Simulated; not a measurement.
Entries from a set of simulations; values are calculated unless marked as measured.

**HgMo3: relaxing a made-up structure**

It takes space group Pm-3m (No. 221, cubic). The conventional cell has a = 4.025 Å, b = 4.025 Å, c = 4.025 Å, α = 90.00°, β = 90.00°, γ = 90.00°. Nearest to Hg lie 12 Mo at 2.85 Å. Nearest to Mo lie 4 Hg at 2.85 Å and 8 Mo at 2.85 Å. Farther neighbours are not listed.

```
Hg Mo
1.0
     4.02543    0.00000    0.00000
     0.00000    4.02543    0.00000
     0.00000    0.00000    4.02543
Hg Mo
1 3
Direct
  0.00000 0.00000 0.00000
  0.50000 0.50000 0.00000
  0.50000 0.00000 0.50000
  0.00000 0.50000 0.50000
```

```yaml
method: DFT, r2SCAN, plane-wave PAW, files of the set soft_1, scalar-relativistic, no spin, cell and ions relaxed at zero pressure; PAW set soft_1 (and 1 further level or step)
program: unnamed code
settings_of_one_run: cutoff 500 eV, 7×7×7 k-mesh, Fermi-Dirac occupations, smearing width 0.05 eV, PAW set soft 1
cost: 2 runs, 12 s in all on 4 threads of Arm Neoverse V2, shared host (the runs of this entry)
notes: Bands cross the Fermi level, so it is a metal or semimetal at this level. Spin-orbit coupling is left out, which can matter for elements this heavy. The runs have no spin, and magnetism wasn’t tested.
space_group_relaxed: Pm-3m
conventional_cell: a = 4.025, b = 4.025, c = 4.025 Å; α = 90.0°, β = 90.0°, γ = 90.0°
volume_per_atom: 16.31 Å³ (guess 17.74)
```

HgMo3 relaxes to Pm-3m with a = 4.025, b = 4.025 and c = 4.025 Å. The guessed volume was 9 % too large.

[Logs are printed without paths, hosts, clocks, repeated set-up lines and the standing remarks that a program may print on its own settings, such as how far it seeks lower states.]

[Hosts, paths, dates, database ids (printed as entryN), source tags and the programs' standing remarks are cut or masked in the printed files.]
